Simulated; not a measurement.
# Ionisation potential and electron affinity of ZrS2 (2H monolayer), part 2 of 2

Aim: where the band edges of ZrS2 (2H monolayer) lie below the vacuum, level by level.

Density functionals and G0W0, plane waves, PAW, Coulomb interaction cut off across the vacuum. Known limits of the many-body steps: not at the basis limit; coarse mesh for a sheet; no spin-orbit coupling.

So far. Step 4 (HSE06, 6×6×1 mesh): The gap stands +0.90 eV against PBEsol. Step 5 (PBE0, 6×6×1 mesh): The gap stands +1.61 eV against PBEsol.

## 6. G0W0@PBEsol, 113 bands, 6×6×1 mesh

Now the one-shot GW correction: screening in the RPA, then the self-energy of the levels asked for. This step takes PAW set soft_1 files.

This step: G0W0 on PBEsol, plane waves, PAW; PAW set soft_1.

input.yaml

```yaml
crystal:
  lattice:
    - [3.5252198876, 0.0, 0.0]
    - [-1.7626099438, 3.0529299766, 0.0]
    - [0.0, 0.0, 29.5]
  atoms:
    - { symbol: Zr, position: [0.3333333333, 0.6666666667, 0.5] }
    - { symbol: S, position: [0.6666666667, 0.3333333333, 0.5531178447] }
    - { symbol: S, position: [0.6666666667, 0.3333333333, 0.4468821553] }
  periodic: [true, true, false]
kpoints:
  mp_grid: { grid: [6, 6, 1] }
hamiltonian:
  xc: pbesol
  pseudopotentials: { kind: paw, paw: { folder: soft_1 }, xc_functional: pbe }
scf:
  occupations: { method: fixed }
gw:
  n_empty_bands: 101
  ecut_chi: 27.0
  qp_bands: [v2, c2]
  qp_kpoints: band_edges
  screening: { model: contour_deformation }
```

Run with:

```
dft run input.yaml --threads 4 --pin off --max-ram 17510MiB --backend cpu --events-out ev --progress --plain --runs-dir out
```

Numbers of over 12 decimals in the logs are rounded to 6 here.

Log:

```text
[...]
Crystal: 3 atoms, lattice volume = 317.486 Å³
Basis set: ecut = 420 eV, 6153 PW (Γ)
Bands: 16, of which v1, the nominal top of the filled ones, is band 12 counted from 1 (11 counted from 0)
Symmetry: 12 space group operations
[...]
k-points: 7 of 36 (time reversal used)
[...]
5    14     -2.9177   -10.5892    -5.2185   -17.1928  0.7291    -1.2817    -1.5325  root ?
     6    11     -8.3230   -17.7580     2.9680   -14.5646  0.6762    -8.5502    -8.5483  root
     6    12     -7.4526   -18.2655     2.7093   -15.4354  0.7000    -7.5740    -7.5733  root
     6    13     -5.2564   -10.0752    -4.1715   -15.4336  0.7233    -3.9199    -4.0695  root ?
     6    14     -3.7120    -9.9085    -5.0806   -16.3912  0.7827    -2.0758    -2.3100  root ?
[key lines of the parts left out:]
SCF converged after 10 iterations
Free energy (F): -5902.588251 eV
Fermi energy:    -6.896906 eV
```

Wall time 21 s (4 threads of Arm Neoverse V1, shared host); peak memory 0.96 GiB; 81 s of CPU time.

This step gave:

```
bands summed                                 : 113
plane waves in the screening matrix          : 115
G0W0 gap on the mesh                         : 2.222 eV
k of the valence top                         : 0.1667, 0.1667, 0
k of the conduction bottom                   : 0, -0.5, 0
starting gap on the mesh                     : 0.9821 eV
least direct G0W0 gap on the computed points : 2.535 eV
```

The gap on the mesh goes from 0.98 eV to 2.22 eV, a correction of +1.24 eV, though a band edge has moved to another state. The program marks an edge row as in doubt. The start differs from the 0.90 eV found before because this mesh misses an edge.

## 7. G0W0@PBEsol, 298 bands, 6×6×1 mesh

Bands and screening cutoff are moved together, since each hides the error of the other.

Edit input.yaml of step 6 so:

```diff
@@ -18,4 +18,4 @@
 gw:
-  n_empty_bands: 101
-  ecut_chi: 27.0
+  n_empty_bands: 286
+  ecut_chi: 54.0
   qp_bands: [v2, c2]
```

Log:

```text
[...]
Crystal: 3 atoms, lattice volume = 317.486 Å³
Basis set: ecut = 420 eV, 6153 PW (Γ)
Bands: 16, of which v1, the nominal top of the filled ones, is band 12 counted from 1 (11 counted from 0)
Symmetry: 12 space group operations
[...]
k-points: 7 of 36 (time reversal used)
[...]
5    14     -2.9177   -10.5892    -5.5398   -17.1928  0.7275    -1.7270    -1.8539  root ?
     6    11     -8.3230   -17.7580     2.7515   -14.5646  0.6689    -8.7783    -8.7649  root
     6    12     -7.4526   -18.2655     2.4569   -15.4354  0.6892    -7.8336    -7.8258  root
     6    13     -5.2564   -10.0752    -4.4427   -15.4336  0.7143    -4.2728    -4.3407  root
     6    14     -3.7120    -9.9085    -5.4000   -16.3912  0.7712    -2.5484    -2.6293  root
[key lines of the parts left out:]
SCF converged after 10 iterations
Free energy (F): -5902.588251 eV
Fermi energy:    -6.896906 eV
```

It took 1.7 min on 4 threads; peak memory 2.4 GiB; 6.6 min of CPU time.

Numbers from this step:

* bands summed: 298
* plane waves in the screening matrix: 275
* G0W0 gap on the mesh: 2.208 eV
* k of the valence top: 0.1667, 0.1667, 0
* k of the conduction bottom: 0, -0.5, 0
* starting gap on the mesh: 0.9821 eV
* least direct G0W0 gap on the computed points: 2.489 eV

Against the run with 6×6×1 mesh, 101 empty bands, screening to 27 eV, PAW set soft_1 files, the gap moves by −0.014 eV.

## 8. G0W0@PBEsol, 627 bands, 6×6×1 mesh

Edit input.yaml of step 7 so:

```diff
@@ -17,5 +17,6 @@
   occupations: { method: fixed }
+  convergence: { dr2_threshold: 1.0e-10 }
 gw:
-  n_empty_bands: 286
-  ecut_chi: 54.0
+  n_empty_bands: 615
+  ecut_chi: 90.0
   qp_bands: [v2, c2]
```

Log:

```text
[...]
Crystal: 3 atoms, lattice volume = 317.486 Å³
Basis set: ecut = 420 eV, 6153 PW (Γ)
Bands: 16, of which v1, the nominal top of the filled ones, is band 12 counted from 1 (11 counted from 0)
Symmetry: 12 space group operations
[...]
k-points: 7 of 36 (time reversal used)
[...]
3    14     -2.6535   -11.4719    -5.8658   -18.2830  0.7150    -1.5974    -1.7082  root ?
[...]
6    11     -8.3230   -17.7580     2.5832   -14.5646  0.6639    -8.9606    -8.9331  root
     6    12     -7.4526   -18.2654     2.2426   -15.4354  0.6835    -8.0625    -8.0400  root
     6    13     -5.2565   -10.0752    -4.6029   -15.4336  0.7101    -4.4608    -4.5011  root
     6    14     -3.7121    -9.9085    -5.5825   -16.3912  0.7776    -2.7551    -2.8120  root
[key lines of the parts left out:]
SCF converged after 13 iterations
Free energy (F): -5902.588251 eV
Fermi energy:    -6.896904 eV
```

Elapsed: 8.5 min, on 4 threads; peak memory 6.8 GiB; 33 min of CPU time.

Numbers from this step:

| Item | Value |
| --- | --- |
| bands summed | 627 |
| plane waves in the screening matrix | 627 |
| G0W0 gap on the mesh | 2.285 eV |
| k of the valence top | 0.1667, 0.1667, 0 |
| k of the conduction bottom | 0, -0.5, 0 |
| starting gap on the mesh | 0.9820 eV |
| least direct G0W0 gap on the computed points | 2.559 eV |

Against the run with 6×6×1 mesh, 286 empty bands, screening to 54 eV, PAW set soft_1 files, the gap moves by +0.08 eV.

## 9. Edges on one scale

Energies in eV below the vacuum level of the top face. Times are wall times on 4 threads of Arm Neoverse V1, shared host, good to a factor of about two.

| level | mesh | ionisation potential | electron affinity | difference | time |
| --- | --- | --- | --- | --- | --- |
| PBEsol | 6×6×1 | 6.85 | 5.95 | 0.90 | 3.4 s |
| r2SCAN | 9×9×1 | 7.16 | 5.88 | 1.28 | 7.8 s |
| HSE06 | 6×6×1 | 7.56 | 5.76 | 1.80 | 59 s |
| PBE0 | 6×6×1 | 7.94 | 5.43 | 2.51 | 59 s |
| G0W0@PBEsol, 113 bands | 6×6×1 | 7.06 | 4.84 | 2.22 | 21 s |
| G0W0@PBEsol, 298 bands | 6×6×1 | 7.32 | 5.11 | 2.21 | 1.7 min |
| G0W0@PBEsol, 627 bands | 6×6×1 | 7.54 | 5.25 | 2.28 | 8.5 min |

## 10. Summary of results

| Item | Value |
| --- | --- |
| PBEsol | IP 6.85 eV, EA 5.95 eV |
| r2SCAN | IP 7.16 eV, EA 5.88 eV |
| HSE06 | IP 7.56 eV, EA 5.76 eV |
| PBE0 | IP 7.94 eV, EA 5.43 eV |
| G0W0@PBEsol, 627 bands (short of the band limit) | IP 7.54 eV, EA 5.25 eV |
| estimated G0W0 limit | IP 7.74 eV, EA 5.38 eV |
| known limits | not at the basis limit; coarse mesh for a sheet; no spin-orbit coupling |

What this shows: From 113 to 627 bands the ionisation potential grows by +0.48 eV while the gap changes by +0.06 eV. A line in one over the bands estimates limits of 7.74 eV and 5.38 eV; the pair below gives 7.48 eV for the first, so the estimate is still climbing and is likely low. The 6×6×1 mesh misses a band edge: over a band path and the mesh of a run apart the PBEsol gap is 0.90 eV, so the G0W0 gap over the zone may lie about 0.08 eV below its value on the mesh. Absolute G0W0 levels, the valence edge above all, usually converge more slowly with bands than the gap, and all values hold for this one mesh. The mesh in the plane is coarse for a sheet; gap and any exciton binding can still move on denser ones. The many-body steps are scalar-relativistic: spin-orbit coupling is not in them. The program marks a band-edge row as in doubt, so the gap is less sure than its digits.

[Paths, hosts, dates, memory and timing lines, banners, echoed tables and standing remarks are left out of the program output.]

[Logs are printed without paths, hosts, clocks, repeated set-up lines and the standing remarks that a program may print on its own settings, such as how far it seeks lower states.]

[Runs of the session that timed out or met a known fault of the program may be left out.]

[Cells called generated may have been cut or substituted from an entry of the Crystallography Open Database or the Materials Project.]

[Hosts, paths, dates, database ids (printed as entryN), source tags and the programs' standing remarks are cut or masked in the printed files.]
